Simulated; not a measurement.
# B on Rh(111): change of the work function, part 3 of 4

How does B on the fcc site change the work function of Rh(111) as the layer fills?

Plane-wave DFT, PBE, built-in PAW.

So far, work function, upper face (eV): step 2 (the clean slab) 5.17; step 3 (37 atoms, coverage 0.111 ML, cell 3x3) 5.29.

**4. The covered slab, k-mesh 6×6×1, coverage 0.25 ML**

System of this step: BRh16 (B/Rh(111)). The cell holds 17 atoms: 16 Rh and 1 B. Its edges and angles: a = 5.374 Å, b = 5.374 Å, c = 26.309 Å, α = 90.0°, β = 90.0°, γ = 60.0°. Vacuum lies along c.

Another coverage, to see how the dipoles act on each other as their distance changes.

Input file input.yaml:

```yaml
crystal:
  lattice:
    - [5.374011537, -1.0e-10, 0.0]
    - [2.6870057685, 4.6540305112, 0.0]
    - [0.0, 0.0, 26.3093179413]
  atoms:
    - { symbol: Rh, position: [0.0, 0.0, 0.3420841247] }
    - { symbol: Rh, position: [0.1666666667, 0.1666666667, 0.4254740107] }
    - { symbol: Rh, position: [0.3333333333, 0.3333333333, 0.508720449] }
    - { symbol: Rh, position: [0.0, 0.0, 0.5919503694] }
    - { symbol: Rh, position: [0.0, 0.5, 0.3420841247] }
    - { symbol: Rh, position: [0.1666666667, 0.6666666667, 0.4254740107] }
    - { symbol: Rh, position: [0.3333333333, 0.8333333333, 0.508720449] }
    - { symbol: Rh, position: [0.0, 0.5, 0.5919503694] }
    - { symbol: Rh, position: [0.5, 0.0, 0.3420841247] }
    - { symbol: Rh, position: [0.6666666667, 0.1666666667, 0.4254740107] }
    - { symbol: Rh, position: [0.8333333333, 0.3333333333, 0.508720449] }
    - { symbol: Rh, position: [0.5, 0.0, 0.5919503694] }
    - { symbol: Rh, position: [0.5, 0.5, 0.3420841247] }
    - { symbol: Rh, position: [0.6666666667, 0.6666666667, 0.4254740107] }
    - { symbol: Rh, position: [0.8333333333, 0.8333333333, 0.508720449] }
    - { symbol: Rh, position: [0.5, 0.5, 0.5919503694] }
    - { symbol: B, position: [0.1666666667, 0.1666666667, 0.6579158753] }
kpoints:
  mp_grid: { grid: [6, 6, 1] }
hamiltonian:
  xc: pbe
scf:
  occupations: { method: fermi_dirac, width: 0.1 }
  convergence: { dr2_threshold: 1.0e-08 }
efield:
  axis: 3
  dipole_correction: true
  ramp_position: 0.97
  ramp_width: 0.06
relax:
  f_tol: 0.02
  max_steps: 60
  constraints: [{ sites: [0, 1, 4, 5, 8, 9, 12, 13] }]
output:
  dos: { projected: true, e_range: [-8, 4] }
  write_potential: true
  write_density: true
  volumetric_format: npy
  elf: true
```

On the command line:

```console
$ dft run input.yaml --threads 4 --pin off --max-ram 16384MiB --backend cpu --events-out ev --progress --plain --runs-dir out
```

Numbers of over 12 decimals in the logs are rounded to 6 here.

What it wrote:

```text
[...]
Crystal: 17 atoms, lattice volume = 658.017 Å³
Basis set: ecut = 420 eV, 12765 PW (Γ), exchange–correlation on 72×72×360 points (8 copies of the dense FFT grid, shifted against one another)
Bands: 165, of which v1, the nominal top of the filled ones, is band 138 counted from 1 (137 counted from 0)
Symmetry: 6 space group operations
[...]
k-points: 7 of 36 (time reversal used)
[...]
SCF iter   1: F=—  HF=-102594.640763 eV  |F-HF|=—  |Δ(HF+E_count)|=         —  Δρ=5.44e-3  dr2=8.12e-1  ethr=1.77e-3  p=-0.069 e·Å  D=-1.90e-2 V/Å  ΔV_dip=0.50 eV  dr2_dipole=1.66e-1  V_vac-E_F(+/−)=5.50/5.00 eV  ⟨swp⟩=8.3  Hψ=5341  notcnv=0  defer=22
[...]
SCF iter  10: F=-102594.629474 eV  HF=-102594.629474 eV  |F-HF|=2.16e-8  |Δ(HF+E_count)|=   4.96e-8  Δρ=4.92e-7  dr2=2.52e-9  ethr=3.64e-12  p=-0.050 e·Å  D=-1.37e-2 V/Å  ΔV_dip=0.36 eV  dr2_dipole=2.45e-11  V_vac-E_F(+/−)=5.50/5.14 eV  ⟨swp⟩=16.9  Hψ=8663  notcnv=0
SCF 1 converged in 10 iterations: F = -102594.629474 eV  dr2 = 2.52e-9
[...]
relax step   1: F+E_penalty+E_count = -102594.62947396 eV  Δ(F+E_penalty+E_count) = +0.000e0 eV  max|allowed force component| = 3.564e0 eV/Å  Δτ_max = 0.0000 Å  (10 SCF iters, accepted)
[...]
SCF iter   1: F=—  HF=-102595.586168 eV  |F-HF|=—  |Δ(HF+E_count)|=         —  Δρ=7.55e-3  dr2=2.51e0  ethr=8.23e-4  p=-0.050 e·Å  D=-1.37e-2 V/Å  ΔV_dip=0.36 eV  dr2_dipole=8.88e-1  V_vac-E_F(+/−)=5.52/5.16 eV  ⟨swp⟩=1.0  Hψ=3670  notcnv=0  defer=34
[...]
eigensolver tolerance schedule calibrated: the retry pair's looser diagonalisation under-reported the residual by θ = 0.10 (0.17/decade); ethr = c·dr2/N_el runs at the constant in force after the calibration composes with the one it found (an armed cap, an earlier calibration), c = 3.4e-2
[...]
SCF iter   2: F=—  HF=-102595.571736 eV  |F-HF|=—  |Δ(HF+E_count)|=   1.44e-2  Δρ=5.38e-3  dr2=4.82e-1  ethr=3.12e-4  p=-0.050 e·Å  D=-1.38e-2 V/Å  ΔV_dip=0.36 eV  dr2_dipole=4.82e-2  V_vac-E_F(+/−)=5.50/5.13 eV  ⟨swp⟩=3.0  Hψ=2172  notcnv=0  defer=34
[...]
SCF iter  11: F=-102595.490279 eV  HF=-102595.490279 eV  |F-HF|=4.37e-8  |Δ(HF+E_count)|=   1.12e-7  Δρ=5.59e-7  dr2=2.88e-9  ethr=1.24e-12  p=-0.044 e·Å  D=-1.20e-2 V/Å  ΔV_dip=0.32 eV  dr2_dipole=2.18e-10  V_vac-E_F(+/−)=5.46/5.14 eV  ⟨swp⟩=15.0  Hψ=8180  notcnv=0
SCF 2 converged in 11 iterations: F = -102595.490279 eV  dr2 = 2.88e-9
[...]
relax step   2: F+E_penalty+E_count = -102595.49027855 eV  Δ(F+E_penalty+E_count) = -8.608e-1 eV  max|allowed force component| = 2.526e0 eV/Å  Δτ_max = 0.1980 Å  (11 SCF iters, accepted)
[...]
SCF iter  11: F=-102595.845945 eV  HF=-102595.845945 eV  |F-HF|=5.26e-8  |Δ(HF+E_count)|=   9.32e-8  Δρ=5.76e-7  dr2=2.90e-9  ethr=1.52e-12  p=-0.040 e·Å  D=-1.11e-2 V/Å  ΔV_dip=0.29 eV  dr2_dipole=4.97e-13  V_vac-E_F(+/−)=5.44/5.15 eV  ⟨swp⟩=15.1  Hψ=8492  notcnv=0
SCF 3 converged in 11 iterations: F = -102595.845945 eV  dr2 = 2.90e-9
[...]
relax step   3: F+E_penalty+E_count = -102595.84594549 eV  Δ(F+E_penalty+E_count) = -3.557e-1 eV  max|allowed force component| = 5.751e-1 eV/Å  Δτ_max = 0.1996 Å  (11 SCF iters, accepted)
[...]
relax step   4: F+E_penalty+E_count = -102595.88434698 eV  Δ(F+E_penalty+E_count) = -3.840e-2 eV  max|allowed force component| = 7.637e-2 eV/Å  Δτ_max = 0.0803 Å  (9 SCF iters, accepted)
[...]
relax step   5: F+E_penalty+E_count = -102595.88532058 eV  Δ(F+E_penalty+E_count) = -9.736e-4 eV  max|allowed force component| = 3.728e-2 eV/Å  Δτ_max = 0.0210 Å  (9 SCF iters, accepted)
SCF iter   1: F=—  HF=-102595.885067 eV  |F-HF|=—  |Δ(HF+E_count)|=         —  Δρ=5.14e-4  dr2=4.15e-3  ethr=1.65e-5  p=-0.038 e·Å  D=-1.03e-2 V/Å  ΔV_dip=0.27 eV  dr2_dipole=1.26e-3  V_vac-E_F(+/−)=5.42/5.15 eV  ⟨swp⟩=2.0  Hψ=2058  notcnv=0  defer=26
[...]
SCF iter   8: F=-102595.885620 eV  HF=-102595.885620 eV  |F-HF|=4.40e-8  |Δ(HF+E_count)|=   4.98e-8  Δρ=5.30e-7  dr2=3.32e-9  ethr=3.64e-12  p=-0.038 e·Å  D=-1.03e-2 V/Å  ΔV_dip=0.27 eV  dr2_dipole=3.21e-12  V_vac-E_F(+/−)=5.42/5.15 eV  ⟨swp⟩=12.0  Hψ=8069  notcnv=0
SCF 6 converged in 8 iterations: F = -102595.885620 eV  dr2 = 3.32e-9
relax step   6: F+E_penalty+E_count = -102595.88562044 eV  Δ(F+E_penalty+E_count) = -2.999e-4 eV  max|allowed force component| = 2.600e-3 eV/Å  Δτ_max = 0.0062 Å  (8 SCF iters, accepted)
[...]
SCF converged after 8 iterations
Free energy (F): -102595.885620 eV
[...]
Internal energy: -102595.002332 eV  (E = F + TS)
E sigma→0 (E₀):  -102595.443976 eV
Entropy (-TS):   -0.883288 eV (-51.958 meV/atom)
Fermi energy:    4.120733 eV
Dipole field:    D = -0.010322 V/Å  (p = -0.037537 e·Å, saw-weighted, corrected)
Work function:   Φ+ = 5.4209 eV   Φ− = 5.1493 eV
[...]
--- Forces (eV/Å), atoms counted from 1 ---
  atom   1  Rh    -0.01683596    -0.00972025     0.05861568
  atom   2  Rh     0.00000000    -0.00000000     0.06163919
  atom   3  Rh    -0.00225177    -0.00130006     0.00106353
  atom   4  Rh     0.00037831     0.00021842    -0.00100324
  atom   5  Rh     0.00000000     0.01944049     0.05861568
  atom   6  Rh     0.04594252    -0.02652492    -0.12325987
  atom   7  Rh     0.00000000     0.00260012     0.00106353
  atom   8  Rh    -0.00000000    -0.00043684    -0.00100324
  atom   9  Rh     0.01683596    -0.00972025     0.05861568
  atom  10  Rh     0.00000000     0.05304985    -0.12325987
  atom  11  Rh     0.00225177    -0.00130006     0.00106353
  atom  12  Rh    -0.00037831     0.00021842    -0.00100324
  atom  13  Rh     0.00000000    -0.00000000     0.13362223
  atom  14  Rh    -0.04594252    -0.02652492    -0.12325987
  atom  15  Rh     0.00000000     0.00000000     0.00089997
  atom  16  Rh     0.00000000    -0.00000000    -0.00041712
  atom  17  B     -0.00000000     0.00000000    -0.00203103
  max |Σ_I F_I| component: 3.85e-5 eV/Å
--- Band table (eV; the first three rows and the last of 7) ---
  k-point 0: bands = [... 134 lower, 4.5284, 4.5284, 4.7316, 4.7509, 4.7509, 4.7871, 4.8824, 4.9254, ... 23 higher]
  k-point 1: bands = [... 134 lower, 4.3099, 4.3571, 4.4658, 4.4793, 4.5105, 4.5210, 4.5347, 4.6961, ... 23 higher]
  k-point 2: bands = [... 134 lower, 3.7872, 3.8783, 3.9175, 4.0370, 4.0693, 4.1218, 4.1726, 4.2473, ... 23 higher]
  k-point 6: bands = [... 134 lower, 3.7601, 3.7622, 3.9357, 3.9478, 4.1443, 4.1959, 4.2140, 4.2500, ... 23 higher]
--- Relaxed structure (6 steps of the walk, 6 accepted, 0 SCFs on fresh bases) ---
  F+E_penalty+E_count = -102595.88562044 eV   max|allowed force component| = 2.600e-3 eV/Å
  atoms:
    - { symbol: Rh, position: [-1.795949010449182e-17, -1.7959490104491818e-17, 0.3420841247] }
    - { symbol: Rh, position: [0.166667, 0.166667, 0.4254740107] }
    - { symbol: Rh, position: [0.333709, 0.333709, 0.509179] }
    - { symbol: Rh, position: [-0.00494653, -0.00494653, 0.595429] }
    - { symbol: Rh, position: [0.0, 0.500000, 0.3420841247] }
    - { symbol: Rh, position: [0.166667, 0.666667, 0.4254740107] }
    - { symbol: Rh, position: [0.333709, 0.832582, 0.509179] }
    - { symbol: Rh, position: [-0.00494653, 0.509893, 0.595429] }
    - { symbol: Rh, position: [0.500000, -1.795949010570351e-17, 0.3420841247] }
    - { symbol: Rh, position: [0.666667, 0.166667, 0.4254740107] }
    - { symbol: Rh, position: [0.832582, 0.333709, 0.509179] }
    - { symbol: Rh, position: [0.509893, -0.00494653, 0.595429] }
    - { symbol: Rh, position: [0.500000, 0.500000, 0.3420841247] }
    - { symbol: Rh, position: [0.666667, 0.666667, 0.4254740107] }
    - { symbol: Rh, position: [0.833333, 0.833333, 0.507704] }
    - { symbol: Rh, position: [0.500000, 0.500000, 0.592001] }
    - { symbol: B, position: [0.166667, 0.166667, 0.639963] }
```

Run time: 5.9 min. Hardware: 4 threads of AMD EPYC 7571, shared host; peak memory 2.7 GiB; 23 min of CPU time.

Step by step:

| step | energy less that of the first step (eV) | largest force component (eV/Å) |
| --- | --- | --- |
| 1 | 0.0000 | 3.5636 |
| 2 | -0.8608 | 2.5265 |
| 3 | -1.2165 | 0.5751 |
| 4 | -1.2549 | 0.0764 |
| 5 | -1.2558 | 0.0373 |
| 6 | -1.2561 | 0.0026 |

Forces are held to the 6 operations that the run works with; a distortion that breaks them can't arise in this run.

The atoms that moved most (Å):

| atom | dx | dy | dz | length |
| --- | --- | --- | --- | --- |
| B17 | 0.000 | 0.000 | -0.472 | 0.472 |
| Rh8 | 0.000 | 0.046 | 0.092 | 0.102 |
| Rh4 | -0.040 | -0.023 | 0.092 | 0.102 |
| Rh12 | 0.040 | -0.023 | 0.092 | 0.102 |
| Rh15 | 0.000 | 0.000 | -0.027 | 0.027 |
| Rh3 | 0.003 | 0.002 | 0.012 | 0.013 |
| Rh7 | 0.000 | -0.003 | 0.012 | 0.013 |
| Rh11 | -0.003 | 0.002 | 0.012 | 0.013 |

The relaxed structure:

```
Rh B
1.0
     5.37401    0.00000    0.00000
     2.68701    4.65403    0.00000
     0.00000    0.00000   26.30932
Rh B
16 1
Direct
  0.00000 0.00000 0.34208
  0.16667 0.16667 0.42547
  0.33371 0.33371 0.50918
  0.99505 0.99505 0.59543
  0.00000 0.50000 0.34208
  0.16667 0.66667 0.42547
  0.33371 0.83258 0.50918
  0.99505 0.50989 0.59543
  0.50000 0.00000 0.34208
  0.66667 0.16667 0.42547
  0.83258 0.33371 0.50918
  0.50989 0.99505 0.59543
  0.50000 0.50000 0.34208
  0.66667 0.66667 0.42547
  0.83333 0.83333 0.50770
  0.50000 0.50000 0.59200
  0.16667 0.16667 0.63996
```

This step gave:

- energy at zero smearing: -102595.4440 eV
- work function, upper face: 5.421 eV
- work function, lower face: 5.149 eV
- dipole along the normal: -0.03754 e·Å
- step between the vacuum levels: 0.2716 eV

The density of states has structure finer than the step of the table below, so its rows give means over 0.5 eV, whole bins alone (the curve runs from -8 to 1.98 eV). Peaks (eV: height): -4.21: 49.5, -3.79: 43.6, -2.95: 55.0, -2.83: 48.1, -2.71: 55.4, -2.32: 61.8, 0.21: 48.5.

The density of states by energy, zero at the Fermi level; means over each step:

| energy (eV) | density of states (states/eV a cell) |
| --- | --- |
| -7.5 | 2.32 |
| -7.0 | 0.879 |
| -6.5 | 1.16 |
| -6.0 | 4.06 |
| -5.5 | 18.3 |
| -5.0 | 26.8 |
| -4.5 | 22.3 |
| -4.0 | 24.6 |
| -3.5 | 21.0 |
| -3.0 | 29.6 |
| -2.5 | 34.4 |
| -2.0 | 22.1 |
| -1.5 | 21.8 |
| -1.0 | 24.6 |
| -0.5 | 26.3 |
| 0.0 | 27.1 |
| 0.5 | 25.7 |
| 1.0 | 7.79 |
| 1.5 | 7.16 |

Projected DOS per atom over height of the atomic layer and energy from the Fermi level. Layers: Rh4 Rh4 Rh4 Rh4 B from below.

Ten even steps from '_' (0.00 states/eV) to '@' (2.40 states/eV), each cell a mean:
```
........--
____......
--::::::..
##%%%%++..
##++++**..
##++++##..
%%==**##::
**++++**..
##====**..
@@****##..
%%%%%%%%..
++******--
==++++++::
++====**..
++**++++..
==@@%%++..
::##**::__
__....____
__________
__________
________--
______..--
```
Columns: height of the atomic layer (Å) from 9 to 16.8 (not evenly spaced); rows upwards: energy from the Fermi level (eV) from -7.96 to 1.95.

ELF in the ca plane at fractional y = 0.167, with atoms of Rh and B within 0.2 Å of it. It is the smooth field of the valence electrons, not physical close to the nuclei.

Ten even steps from '0' (0.00) to '9' (0.77), each cell a mean:
```
34553223333334543333443467653100000000000000
34543322333334543333453333321000000000000000
33332335653333332222333221100000000000000000
33333258996333322222333221000000000000000000
33333269997233332223333321000000000000000000
33333348985333322222333221000000000000000000
33433334553333332223343222100000000000000000
34543223333334543333553334321000000000000000
34543223333334543333443578753100000000000000
33332335653333332222335899985210000000000000
33333258996333322222357547996310000000000000
33333269997233332222366104997410000000000000
33323248985333322222347657996310000000000000
33433334553333332222335799975210000000000000
```
Columns run along c (16.0 Å, from fractional 0.31 to 0.92 of the cell), rows up along a (5.4 Å). Atoms in or near the plane, at fractional coordinates: Rh at (0.43, 0.17), Rh at (0.43, 0.67), B at (0.64, 0.17).

Electrostatic potential energy in the ca plane at fractional y = 0.167, with atoms of Rh and B within 0.2 Å of it. With pseudopotentials it is smooth inside the atoms' cores, unlike the true potential.

Values in eV, 8 rows by 16 columns, each cell a mean:
```
-14  -9   3   2  -2 -21   1 -19   0   8   9   9   9   9   9   9
 -1   0 -15 -26   1  -5   4  -4   5   9   9   9   9   9   9   9
  6   4 -36 -49   2   5   7   5   7   9   9   9   9   9   9   9
 -1   0 -17 -27   2  -3   4  -4   5   9   9   9   9   9   9   9
-14  -9   3   2  -2 -21   1 -19   0   8   9   9   9   9   9   9
 -1   0 -15 -26   1  -5   5  -2 -10   1   9   9   9   9   9   9
  6   4 -36 -49   2   5   7   4 -38 -15   8   9   9   9   9   9
 -1   0 -17 -28   2  -3   5  -3 -11   0   9   9   9   9   9   9
```
Columns run along c (16.0 Å, from fractional 0.31 to 0.92 of the cell; values clipped at the 3rd and 97th percentile), rows up along a (5.4 Å). Atoms in or near the plane, at fractional coordinates: Rh at (0.43, 0.17), Rh at (0.43, 0.67), B at (0.64, 0.17).

Valence density in the ca plane at fractional y = 0.167, with atoms of Rh and B within 0.2 Å of it. It is the smooth field of the valence electrons, not physical close to the nuclei.

Ten steps, logarithmic in the rise over the least value, from '0' (0 e/Å³) to '9' (13 e/Å³), each cell a mean:
```
35653222322234553234554321000000000000000000
34553223332234553224553210000000000000000000
23432235664223442223433110000000000000000000
12222358986322222122222100000000000000000000
12222369997322221112222100000000000000000000
22322358886322222122332100000000000000000000
24443235653223443223443210000000000000000000
35553222332234553234554210000000000000000000
34553223332234553224554321000000000000000000
23432235664223442222333332100000000000000000
12222358986322222112233333200000000000000000
12222369997322221112233333210000000000000000
22322358886322222112233433200000000000000000
24443235653223443223443332100000000000000000
```
Columns run along c (16.0 Å, from fractional 0.31 to 0.92 of the cell), rows up along a (5.4 Å). Atoms in or near the plane, at fractional coordinates: Rh at (0.43, 0.17), Rh at (0.43, 0.67), B at (0.64, 0.17).

The relaxation took 6 steps and lowered the energy by 1.3 eV; the largest force on the free atoms ends at 0.0026 eV/Å.

By hand: a sheet of dipoles makes a step −p/(ε₀A) in the electron's potential. With e/ε₀ = 180.95 V·Å, p = -0.03754 e·Å and A = 25.01 Å², that is −180.95 × (-0.03754) / 25.01 = +0.272 eV, and the two vacuum levels of the run differ by +0.272 eV.

The covered face has 5.42 eV, +0.25 eV against the clean one; the bare back face has moved by -0.02 eV, a measure of how thin the slab is.

**5. The covered slab, k-mesh 6×6×1, coverage 0.5 ML**

System of this step: BRh8 (B/Rh(111)). The cell holds 18 atoms: 16 Rh and 2 B. Its edges and angles: a = 5.374 Å, b = 5.374 Å, c = 26.309 Å, α = 90.0°, β = 90.0°, γ = 60.0°. Vacuum lies along c.

Another coverage, to see how the dipoles act on each other as their distance changes.

input.yaml: that of step 4 with these lines changed.

```diff
@@ -23,2 +23,3 @@
     - { symbol: B, position: [0.1666666667, 0.1666666667, 0.6579158753] }
+    - { symbol: B, position: [0.6666666667, 0.1666666667, 0.6579158753] }
 kpoints:
```

What it wrote:

```text
[...]
Crystal: 18 atoms, lattice volume = 658.017 Å³
Basis set: ecut = 420 eV, 12765 PW (Γ), exchange–correlation on 72×72×360 points (8 copies of the dense FFT grid, shifted against one another)
Bands: 167, of which v1, the nominal top of the filled ones, is band 139 counted from 1 (138 counted from 0)
Symmetry: 4 space group operations
[...]
- { symbol: Rh, position: [0.500000, 0.500000, 0.3420841247] }
    - { symbol: Rh, position: [0.666667, 0.6666666667, 0.4254740107] }
    - { symbol: Rh, position: [0.831448, 0.837105, 0.509089] }
    - { symbol: Rh, position: [0.512333, 0.475334, 0.594495] }
    - { symbol: B, position: [0.166780, 0.166439, 0.643937] }
    - { symbol: B, position: [0.666780, 0.166439, 0.643937] }
[key lines of the parts left out:]
SCF converged after 8 iterations
Free energy (F): -102751.325810 eV
Fermi energy:    4.366793 eV
Dipole field:    D = -0.002441 V/Å  (p = -0.008875 e·Å, saw-weighted, corrected)
Work function:   Φ+ = 5.1845 eV   Φ− = 5.1203 eV
```

The job ended after 14 min (4 threads; peak memory 3.1 GiB).

Step by step:

| step | energy less that of the first step (eV) | largest force component (eV/Å) |
| --- | --- | --- |
| 1 | 0.0000 | 2.9448 |
| 2 | -1.6539 | 1.9486 |
| 3 | -2.0943 | 0.8019 |
| 4 | -2.1395 | 0.5054 |
| 5 | -2.1750 | 0.0883 |
| 6 | -2.1758 | 0.0548 |
| 7 | -2.1769 | 0.0023 |

The run keeps the 4 symmetry operations that it works with, so distortions that break them were not tested.

The atoms that moved most (Å):

| atom | dx | dy | dz | length |
| --- | --- | --- | --- | --- |
| B18 | 0.000 | -0.001 | -0.368 | 0.368 |
| B17 | 0.000 | -0.001 | -0.368 | 0.368 |
| Rh4 | 0.000 | -0.198 | 0.234 | 0.306 |
| Rh12 | 0.000 | -0.198 | 0.234 | 0.306 |
| Rh16 | 0.000 | -0.115 | 0.067 | 0.133 |
| Rh8 | 0.000 | -0.115 | 0.067 | 0.133 |
| Rh7 | 0.000 | 0.018 | 0.010 | 0.020 |
| Rh15 | 0.000 | 0.018 | 0.010 | 0.020 |

The relaxed structure:

```xyz
18
Lattice="5.3740 0.0000 0.0000 2.6870 4.6540 0.0000 0.0000 0.0000 26.3093" Properties=species:S:1:pos:R:3
Rh    0.0000    0.0000    9.0000
Rh    1.3435    0.7757   11.1939
Rh    2.6870    1.5558   13.3800
Rh    0.0000   -0.1980   15.8074
Rh    1.3435    2.3270    9.0000
Rh    2.6870    3.1027   11.1939
Rh    4.0305    3.8959   13.3938
Rh    1.3435    2.2122   15.6408
Rh    2.6870    0.0000    9.0000
Rh    4.0305    0.7757   11.1939
Rh    5.3740    1.5558   13.3800
Rh    2.6870   -0.1980   15.8074
Rh    4.0305    2.3270    9.0000
Rh    5.3740    3.1027   11.1939
Rh    6.7175    3.8959   13.3938
Rh    4.0305    2.2122   15.6408
B     1.3435    0.7746   16.9415
B     4.0305    0.7746   16.9415
```

(Continued in part 4 of 4.)

[Logs are printed without paths, hosts, clocks, repeated set-up lines and the standing remarks that a program may print on its own settings, such as how far it seeks lower states.]

[Hosts, paths, dates, database ids (printed as entryN), source tags and the programs' standing remarks are cut or masked in the printed files.]

[Maps of the electrostatic potential energy from the program leave out the sawtooth potential of an applied field or a dipole correction, so their vacuum need not be flat; planar profiles and work functions include it.]
